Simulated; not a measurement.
## Simulated STM of Cu(533)

Wanted: filled- and empty-state images of Cu(533).

Calculated with an electronic-structure code; plane-wave DFT, PBE, built-in PAW, in the first sound run; inputs show where later runs differ.

### Step 1. The structure

The cell holds 11 atoms: 11 Cu. Cell: a = 2.553 Å, b = 8.466 Å, c = 22.505 Å, α = 90.0°, β = 90.0°, γ = 98.7°. Vacuum lies along c.

### Step 2. Relaxation

The structure is relaxed first, because levels and dipoles at a surface follow the positions of the outer atoms.

File input.yaml:

```yaml
crystal:
  lattice:
    - [2.55265548, 0.0, 0.0]
    - [-1.27632774, 8.36944069, 0.0]
    - [0.0, 0.0, 22.505198389]
  atoms:
    - { symbol: Cu, position: [0.11627907, 0.23255814, 0.3776905163] }
    - { symbol: Cu, position: [0.48837209, 0.97674419, 0.4021524131] }
    - { symbol: Cu, position: [0.86046512, 0.72093023, 0.4266143098] }
    - { symbol: Cu, position: [0.23255814, 0.46511628, 0.4510762065] }
    - { symbol: Cu, position: [0.60465116, 0.20930233, 0.4755381033] }
    - { symbol: Cu, position: [0.97674419, 0.95348837, 0.5] }
    - { symbol: Cu, position: [0.34883721, 0.69767442, 0.5244618967] }
    - { symbol: Cu, position: [0.72093023, 0.44186047, 0.5489237935] }
    - { symbol: Cu, position: [0.09302326, 0.18604651, 0.5733856902] }
    - { symbol: Cu, position: [0.46511628, 0.93023256, 0.5978475869] }
    - { symbol: Cu, position: [0.8372093, 0.6744186, 0.6223094837] }
kpoints:
  mp_grid: { grid: [11, 4, 1] }
hamiltonian:
  xc: pbe
scf:
  occupations: { method: fermi_dirac, width: 0.1 }
  convergence: { dr2_threshold: 1.0e-08 }
efield:
  axis: 3
  dipole_correction: true
  ramp_position: 0.97
  ramp_width: 0.06
relax:
  f_tol: 0.015
  max_steps: 90
  constraints: [{ sites: [0, 1, 2] }]
output:
  write_potential: true
  write_density: true
  volumetric_format: npy
```

Launch:

```
$ dft run input.yaml --threads 4 --pin off --max-ram 12288MiB --backend cpu --events-out ev --progress --plain --runs-dir out
```

Numbers of over 12 decimals in the logs are rounded to 6 here.

The log of the run:

```text
Warning: crystal.symmetry: narrowed to the stabiliser of the k-point mesh — unitary ops 2 → 1; excluded 1 operation that carries a point of the 11×4×1 mesh (shift [0, 0, 0]) off the mesh (the run samples exactly the mesh kpoints.mp_grid names, as under crystal.symmetry.detect: false, and its converged state has the mesh's symmetry, not the crystal's; ε∞, the Born charges and the force constants of a linear response (`dielectric:` by the response, `phonons.method: dfpt`) are averaged over those of the crystal's operations that the state keeps within a tolerance, where `mesh_tensors`, `unaveraged_element` or `gamma_mean_max_change_ev_ang2` stands beside them; [rest of the remark cut]
Engine: dft, aarch64-unknown-linux-gnu
Pseudopotentials: kind: paw
Pseudopotential: Cu, paw, valence charge 19, recommended cutoff 420 eV (normal), Cu.paw
Functional definition: PBE
  parameter kappa = 0.804
  parameter beta = 0.066725
  exchange = pbe_x(kappa = kappa, mu = beta*pi^2/3)
  correlation = pbe_c(beta = beta)
Crystal: 11 atoms, lattice volume = 480.808 Å³
Basis set: ecut = 420 eV, 9437 PW (Γ), exchange–correlation on 36×120×320 points (8 copies of the dense FFT grid, shifted against one another)
Bands: 126, of which v1, the nominal top of the filled ones, is band 105 counted from 1 (104 counted from 0)
Symmetry: 1 space group operations
k-points: 23 of 44 (time reversal used)
Non-local potential: Cu, projectors of the file, l = 0: 3, l = 1: 2, l = 2: 3, l = 3: 1
PAW form: soft (Blöchl's): semilocal exchange-correlation on the pseudo side does not see the compensation charge
PAW one-centre angular grid: Cu, 590 points (default); XC on 64 Gauss nodes
Initial density: superposition of atomic densities (neutral atoms: chi_scale 0, normalization atom), corrected by the library's trained network
Initial wavefunctions: pseudopotential atomic-orbital guess
Functional: x = pbe(κ = 0.804, μ = 0.219515), c = pbe(β = 0.066725)
SCF iter   1: F=—  HF=-72872.941500 eV  |F-HF|=—  |Δ(HF+E_count)|=         —  Δρ=1.86e-3  dr2=2.88e-2  ethr=1.77e-3  p=0.000 e·Å  D=8.81e-11 V/Å  ΔV_dip=-0.00 eV  dr2_dipole=6.09e-10  V_vac-E_F(+/−)=4.58/4.58 eV  ⟨swp⟩=8.0  Hψ=12571  notcnv=0  defer=135
efield: sawtooth ramp at fractional position 0.9700 (set: `efield.ramp_position`, or a place that a band, a saddle search or an elastic batch's reference lends), width 0.0600; the density the first Hamiltonian is built on has a dipole p = 0.000 e·Å; the dipole correction subtracts the counter field D = 8.81e-11 V/Å, which shifts the + side's vacuum level by -0.00 eV against the − side's; the planar-averaged density in the ramp window peaks in size at 7.2e-6 e/Å³
preconditioner: auto → LDOS  [metal: Δε(μ)=0.037 eV  Ē_g=7.721 eV  σ=0.100 eV  W_gap=0.09  n_scr=86 (ndim 8)  ℏωp=18.6 eV  f_vac=0.669  D(μ)=3.48/eV (n_scr^D=22)  β→1.0]
SCF iter   2: F=—  HF=-72872.988251 eV  |F-HF|=—  |Δ(HF+E_count)|=   4.68e-2  Δρ=6.03e-3  dr2=1.10e-1  ethr=1.38e-5  p=0.000 e·Å  D=3.84e-6 V/Å  ΔV_dip=-0.00 eV  dr2_dipole=6.97e-9  V_vac-E_F(+/−)=4.60/4.60 eV  ⟨swp⟩=3.0  Hψ=7245  notcnv=0  defer=219
SCF iter   3: F=—  HF=-72872.965482 eV  |F-HF|=—  |Δ(HF+E_count)|=   2.28e-2  Δρ=2.06e-3  dr2=1.35e-2  ethr=1.38e-5  p=-0.000 e·Å  D=-3.08e-6 V/Å  ΔV_dip=0.00 eV  dr2_dipole=6.73e-10  V_vac-E_F(+/−)=4.60/4.60 eV  ⟨swp⟩=2.0  Hψ=5356  notcnv=0  defer=219
SCF iter   4: F=—  HF=-72872.962544 eV  |F-HF|=—  |Δ(HF+E_count)|=   2.94e-3  Δρ=4.47e-4  dr2=6.67e-4  ethr=6.45e-6  p=0.000 e·Å  D=2.15e-6 V/Å  ΔV_dip=-0.00 eV  dr2_dipole=4.97e-12  V_vac-E_F(+/−)=4.58/4.58 eV  ⟨swp⟩=2.0  Hψ=4133  notcnv=0  defer=219
SCF iter   5: F=—  HF=-72872.962603 eV  |F-HF|=—  |Δ(HF+E_count)|=   5.96e-5  Δρ=5.20e-4  dr2=7.99e-4  ethr=3.19e-7  p=-0.000 e·Å  D=-4.85e-6 V/Å  ΔV_dip=0.00 eV  dr2_dipole=3.60e-11  V_vac-E_F(+/−)=4.58/4.58 eV  ⟨swp⟩=2.6  Hψ=4734  notcnv=0  defer=219
SCF iter   6: F=—  HF=-72872.962488 eV  |F-HF|=—  |Δ(HF+E_count)|=   1.16e-4  Δρ=1.23e-4  dr2=4.35e-5  ethr=3.19e-7  p=0.000 e·Å  D=3.78e-7 V/Å  ΔV_dip=-0.00 eV  dr2_dipole=2.04e-10  V_vac-E_F(+/−)=4.58/4.58 eV  ⟨swp⟩=2.0  Hψ=3999  notcnv=0  defer=219
SCF iter   7: F=—  HF=-72872.962497 eV  |F-HF|=—  |Δ(HF+E_count)|=   9.33e-6  Δρ=2.29e-5  dr2=2.24e-6  ethr=2.08e-8  p=0.000 e·Å  D=5.57e-9 V/Å  ΔV_dip=-0.00 eV  dr2_dipole=3.70e-11  V_vac-E_F(+/−)=4.58/4.58 eV  ⟨swp⟩=2.9  Hψ=4613  notcnv=0  defer=219
SCF iter   8: F=—  HF=-72872.962402 eV  |F-HF|=—  |Δ(HF+E_count)|=   9.44e-5  Δρ=1.97e-5  dr2=1.34e-6  ethr=1.07e-9  p=-0.000 e·Å  D=-5.11e-7 V/Å  ΔV_dip=0.00 eV  dr2_dipole=3.30e-11  V_vac-E_F(+/−)=4.58/4.58 eV  ⟨swp⟩=2.3  Hψ=5552  notcnv=0  defer=217
SCF iter   9: F=—  HF=-72872.962403 eV  |F-HF|=—  |Δ(HF+E_count)|=   4.00e-7  Δρ=3.46e-6  dr2=8.53e-8  ethr=6.39e-10  p=-0.000 e·Å  D=-1.94e-7 V/Å  ΔV_dip=0.00 eV  dr2_dipole=8.77e-13  V_vac-E_F(+/−)=4.58/4.58 eV  ⟨swp⟩=2.0  Hψ=3931  notcnv=0  defer=217
SCF iter  10: F=—  HF=-72872.962403 eV  |F-HF|=—  |Δ(HF+E_count)|=   2.73e-7  Δρ=2.10e-6  dr2=1.62e-8  ethr=4.08e-11  p=-0.000 e·Å  D=-1.24e-7 V/Å  ΔV_dip=0.00 eV  dr2_dipole=1.60e-12  V_vac-E_F(+/−)=4.58/4.58 eV  ⟨swp⟩=2.1  Hψ=4153  notcnv=0  defer=217
SCF iter  11: F=-72872.962403 eV  HF=-72872.962403 eV  |F-HF|=7.14e-9  |Δ(HF+E_count)|=   3.54e-8  Δρ=1.05e-6  dr2=3.87e-9  ethr=4.78e-12  p=-0.000 e·Å  D=-2.39e-8 V/Å  ΔV_dip=0.00 eV  dr2_dipole=7.92e-15  V_vac-E_F(+/−)=4.58/4.58 eV  ⟨swp⟩=9.0  Hψ=18731  notcnv=0
SCF 1 converged in 11 iterations: F = -72872.962403 eV  dr2 = 3.87e-9
  greatest PAW one-centre occupation: 1.000 electrons in one spin orbital (limit 2), on the Cu atom at site 0 (counted from 0), in its partial waves of l = 0
relax step   1: F+E_penalty+E_count = -72872.96240316 eV  Δ(F+E_penalty+E_count) = +0.000e0 eV  max|allowed force component| = 3.697e-1 eV/Å  Δτ_max = 0.0000 Å  (11 SCF iters, accepted)
Initial density: handed on by an earlier stage of this run
Initial wavefunctions: those handed on with the density
iter 1 solved again at ethr=7.17e-6 eV; its pass at ethr=3.10e-3 eV (dr2=1.50e-2 eV) is discarded
SCF iter   1: F=—  HF=-72872.994598 eV  |F-HF|=—  |Δ(HF+E_count)|=         —  Δρ=2.32e-3  dr2=1.46e-2  ethr=7.17e-6  p=0.000 e·Å  D=4.63e-7 V/Å  ΔV_dip=-0.00 eV  dr2_dipole=5.77e-5  V_vac-E_F(+/−)=4.58/4.58 eV  ⟨swp⟩=2.7  Hψ=8875  notcnv=0  defer=220
[...]
SCF iter  12: F=-72873.015155 eV  HF=-72873.015155 eV  |F-HF|=1.47e-8  |Δ(HF+E_count)|=   1.38e-7  Δρ=1.22e-6  dr2=5.61e-9  ethr=4.78e-12  p=-0.003 e·Å  D=-1.02e-3 V/Å  ΔV_dip=0.02 eV  dr2_dipole=1.21e-10  V_vac-E_F(+/−)=4.60/4.58 eV  ⟨swp⟩=9.1  Hψ=19003  notcnv=0
SCF 3 converged in 12 iterations: F = -72873.015155 eV  dr2 = 5.61e-9
relax step   3: F+E_penalty+E_count = -72873.01515492 eV  Δ(F+E_penalty+E_count) = -2.581e-2 eV  max|allowed force component| = 3.182e-2 eV/Å  Δτ_max = 0.0762 Å  (12 SCF iters, accepted)
SCF iter   1: F=—  HF=-72873.016777 eV  |F-HF|=—  |Δ(HF+E_count)|=         —  Δρ=8.74e-4  dr2=1.86e-3  ethr=1.15e-5  p=-0.003 e·Å  D=-1.02e-3 V/Å  ΔV_dip=0.02 eV  dr2_dipole=1.82e-7  V_vac-E_F(+/−)=4.60/4.58 eV  ⟨swp⟩=3.1  Hψ=5409  notcnv=0  defer=222
efield: sawtooth ramp at fractional position 0.9700 (set: `efield.ramp_position`, or a place that a band, a saddle search or an elastic batch's reference lends), width 0.0600; the density the first Hamiltonian is built on has a dipole p = -0.003 e·Å; the dipole correction subtracts the counter field D = -1.02e-3 V/Å, which shifts the + side's vacuum level by +0.02 eV against the − side's; the planar-averaged density in the ramp window peaks in size at 6.3e-6 e/Å³
preconditioner: auto → LDOS  [metal: Δε(μ)=0.022 eV  Ē_g=7.812 eV  σ=0.100 eV  W_gap=0.06  n_scr=86 (ndim 8)  ℏωp=18.6 eV  f_vac=0.671  D(μ)=3.48/eV (n_scr^D=22)  β→1.0]
SCF iter   2: F=—  HF=-72873.015994 eV  |F-HF|=—  |Δ(HF+E_count)|=   7.84e-4  Δρ=4.79e-4  dr2=7.71e-4  ethr=8.89e-7  p=-0.003 e·Å  D=-1.01e-3 V/Å  ΔV_dip=0.02 eV  dr2_dipole=3.59e-6  V_vac-E_F(+/−)=4.60/4.58 eV  ⟨swp⟩=2.2  Hψ=5505  notcnv=0  defer=222
SCF iter   3: F=—  HF=-72873.015989 eV  |F-HF|=—  |Δ(HF+E_count)|=   4.22e-6  Δρ=5.95e-4  dr2=1.03e-3  ethr=3.69e-7  p=-0.003 e·Å  D=-1.07e-3 V/Å  ΔV_dip=0.02 eV  dr2_dipole=2.25e-7  V_vac-E_F(+/−)=4.60/4.58 eV  ⟨swp⟩=2.0  Hψ=5143  notcnv=0  defer=222
SCF iter   4: F=—  HF=-72873.015824 eV  |F-HF|=—  |Δ(HF+E_count)|=   1.65e-4  Δρ=2.14e-4  dr2=1.37e-4  ethr=3.69e-7  p=-0.003 e·Å  D=-1.06e-3 V/Å  ΔV_dip=0.02 eV  dr2_dipole=6.19e-9  V_vac-E_F(+/−)=4.60/4.58 eV  ⟨swp⟩=2.0  Hψ=3855  notcnv=0  defer=222
SCF iter   5: F=—  HF=-72873.015791 eV  |F-HF|=—  |Δ(HF+E_count)|=   3.33e-5  Δρ=9.05e-5  dr2=2.27e-5  ethr=6.57e-8  p=-0.003 e·Å  D=-1.06e-3 V/Å  ΔV_dip=0.02 eV  dr2_dipole=5.34e-11  V_vac-E_F(+/−)=4.60/4.58 eV  ⟨swp⟩=2.0  Hψ=4059  notcnv=0  defer=222
SCF iter   6: F=—  HF=-72873.015799 eV  |F-HF|=—  |Δ(HF+E_count)|=   8.06e-6  Δρ=1.94e-5  dr2=1.15e-6  ethr=1.09e-8  p=-0.003 e·Å  D=-1.06e-3 V/Å  ΔV_dip=0.02 eV  dr2_dipole=7.87e-10  V_vac-E_F(+/−)=4.60/4.58 eV  ⟨swp⟩=2.0  Hψ=4291  notcnv=0  defer=222
SCF iter   7: F=—  HF=-72873.015702 eV  |F-HF|=—  |Δ(HF+E_count)|=   9.64e-5  Δρ=4.94e-6  dr2=7.14e-8  ethr=5.50e-10  p=-0.003 e·Å  D=-1.05e-3 V/Å  ΔV_dip=0.02 eV  dr2_dipole=1.03e-10  V_vac-E_F(+/−)=4.60/4.58 eV  ⟨swp⟩=2.1  Hψ=4704  notcnv=0  defer=222
SCF iter   8: F=—  HF=-72873.015703 eV  |F-HF|=—  |Δ(HF+E_count)|=   1.71e-7  Δρ=3.93e-6  dr2=4.99e-8  ethr=3.42e-11  p=-0.003 e·Å  D=-1.05e-3 V/Å  ΔV_dip=0.02 eV  dr2_dipole=3.57e-11  V_vac-E_F(+/−)=4.60/4.58 eV  ⟨swp⟩=2.5  Hψ=5406  notcnv=0  defer=222
SCF iter   9: F=-72873.015703 eV  HF=-72873.015703 eV  |F-HF|=1.11e-8  |Δ(HF+E_count)|=   5.05e-8  Δρ=1.22e-6  dr2=6.86e-9  ethr=4.78e-12  p=-0.003 e·Å  D=-1.05e-3 V/Å  ΔV_dip=0.02 eV  dr2_dipole=1.98e-11  V_vac-E_F(+/−)=4.60/4.58 eV  ⟨swp⟩=7.5  Hψ=19469  notcnv=0
SCF 4 converged in 9 iterations: F = -72873.015703 eV  dr2 = 6.86e-9
relax step   4: F+E_penalty+E_count = -72873.01570267 eV  Δ(F+E_penalty+E_count) = -5.477e-4 eV  max|allowed force component| = 6.115e-3 eV/Å  Δτ_max = 0.0136 Å  (9 SCF iters, accepted)
NSCF: frozen V_eff on 23 k-points
the band table was solved once a step of the walk had ended and its energy, with any forces and stress, was formed, with the checks that follow a solve (15608 applications of the Hamiltonian). They found nothing against the state; the energy, forces and stress were not computed again (output.eigenvalues in the input reference)
WARN: The input density's exchange-correlation potential varies sharply where the density is thin. Do not read a vacuum level from v_tot or v_xc, or from such a field of the output density. On a cell that repeats whose density bears no net charge and no dipole along the vacuum's axis use v_es (v_loc + v_h of the components); under efield.dipole_correction with no amplitude use v_es + v_field, which holds any external [...]
SCF converged after 9 iterations
Free energy (F): -72873.015703 eV
Harris-Foulkes:  -72873.015703 eV  (|F-HF|=1.11e-8)
Internal energy: -72872.901296 eV  (E = F + TS)
E sigma→0 (E₀):  -72872.958499 eV
Entropy (-TS):   -0.114407 eV (-10.401 meV/atom)
Fermi energy:    1.219920 eV
Dipole field:    D = -0.001058 V/Å  (p = -0.002810 e·Å, saw-weighted, corrected)
Work function:   Φ+ = 4.6016 eV   Φ− = 4.5778 eV
Levels:          The Fermi level and band energies are counted from a zero that moves with the ramp; work functions are not
--- Per-component energies (eV) ---
  E_band       = -7152.960501
  E_kinetic    = 3295.219247
  E_local      = -419229.653445  (includes V_loc(G=0)·N_el)
  E_nonlocal   = 4309.021532
  E_hartree    = 205368.939969
  E_xc         = -975.556354
  E_vxc        = -1257.987309  (∫ρ·V_xc dr)
  E_paw        = -18311.652309  (= ΣΔE_a)
  E_vpaw       = -5007.444644  (= ΣTr[D̂ρ^β])
  E_aug_tail   = 0.003080  (compensation charges beyond the density's cutoff)
  E_efield     = 0.000001  (sawtooth field / dipole correction)
  E_vefield    = -0.006812  (∫n·V_field dr)
  E_ewald      = 152670.776984
  E_smearing   = -0.114407  (= −TS)
  E_closure    = -0.000000  (closes the sum)
  Σ components = -72873.015703   (vs F -72873.015703, Δ=0.00e0)
--- Forces (eV/Å), atoms counted from 1 ---
  atom   1  Cu     0.00010652    -0.16804996     0.18541568
  atom   2  Cu    -0.00015751     0.03146298    -0.09426346
  atom   3  Cu     0.00006948     0.13838990    -0.09220417
  atom   4  Cu    -0.00001390     0.00086226     0.00493079
  atom   5  Cu    -0.00003297     0.00009459    -0.00611452
  atom   6  Cu     0.00001798     0.00144242    -0.00074795
  atom   7  Cu     0.00000906    -0.00198894     0.00357061
  atom   8  Cu     0.00001324    -0.00204030    -0.00292401
  atom   9  Cu    -0.00002072    -0.00124870     0.00273447
  atom  10  Cu    -0.00000514    -0.00127108     0.00371403
  atom  11  Cu     0.00001401     0.00234500    -0.00410845
  max |Σ_I F_I| component: 3.02e-6 eV/Å
--- Band table (eV; the first three rows and the last of 23) ---
  k-point 0: bands = [... 101 lower, -0.2627, -0.2524, -0.1713, -0.1574, 0.2292, 0.9971, 1.7051, 1.7686, ... 17 higher]
  k-point 1: bands = [... 101 lower, -0.2501, -0.1646, -0.1537, -0.1345, 0.4753, 0.7116, 1.0906, 1.5536, ... 17 higher]
  k-point 2: bands = [... 101 lower, -0.1478, -0.1390, -0.1199, -0.1139, 0.1680, 0.3089, 1.4747, 1.6522, ... 17 higher]
  k-point 22: bands = [... 101 lower, 1.4613, 1.5769, 1.9631, 2.0468, 2.5682, 3.0475, 3.9169, 4.1142, ... 17 higher]
--- Relaxed structure (4 steps of the walk, 4 accepted, 0 SCFs on fresh bases) ---
  F+E_penalty+E_count = -72873.01570267 eV   max|allowed force component| = 6.115e-3 eV/Å
  atoms:
    - { symbol: Cu, position: [0.116279, 0.232558, 0.377691] }
    - { symbol: Cu, position: [0.488372095, 0.97674419, 0.402152] }
    - { symbol: Cu, position: [0.860465, 0.72093023, 0.4266143098] }
    - { symbol: Cu, position: [0.234005, 0.467258, 0.446855] }
    - { symbol: Cu, position: [0.607391, 0.213895, 0.473637] }
    - { symbol: Cu, position: [0.976123, 0.951751, 0.499221] }
    - { symbol: Cu, position: [0.344970, 0.689728, 0.523028] }
    - { symbol: Cu, position: [0.718027, 0.435788, 0.550208] }
    - { symbol: Cu, position: [0.091187, 0.181279, 0.571339] }
    - { symbol: Cu, position: [0.465204, 0.929333, 0.596901] }
    - { symbol: Cu, position: [0.839146, 0.677279, 0.617284] }
```

Elapsed: 3.6 min, on 4 threads of Arm Neoverse V1, shared host; peak memory 1.9 GiB.

Relaxation path:

```tsv
step	energy less that of the first step (eV)	largest force component (eV/Å)
1	0.0000	0.3697
2	-0.0269	0.2341
3	-0.0528	0.0318
4	-0.0533	0.0061
```

The atoms that moved most (Å):

```tsv
atom	dx	dy	dz	length
Cu11	0.001	0.024	-0.113	0.116
Cu4	0.001	0.018	-0.095	0.097
Cu7	0.000	-0.067	-0.032	0.074
Cu9	0.001	-0.040	-0.046	0.061
Cu8	0.000	-0.051	0.029	0.058
Cu5	0.001	0.038	-0.043	0.058
Cu6	0.001	-0.015	-0.018	0.023
Cu10	0.001	-0.008	-0.021	0.023
```

This step gave:

| Item | Value |
| --- | --- |
| energy at zero smearing | -72872.9585 eV |
| work function, upper face | 4.602 eV |
| work function, lower face | 4.578 eV |
| dipole along the normal | -0.002810 e·Å |
| step between the vacuum levels | 0.02381 eV |

The relaxation took 4 steps and lowered the energy by 0.053 eV; the largest force on the free atoms ends at 0.0061 eV/Å.

The work function of the upper face is 4.60 eV.

(Continued in part 2 of 3.)

[Logs are printed without paths, hosts, clocks, repeated set-up lines and the standing remarks that a program may print on its own settings, such as how far it seeks lower states.]

[Hosts, paths, dates, database ids (printed as entryN), source tags and the programs' standing remarks are cut or masked in the printed files.]
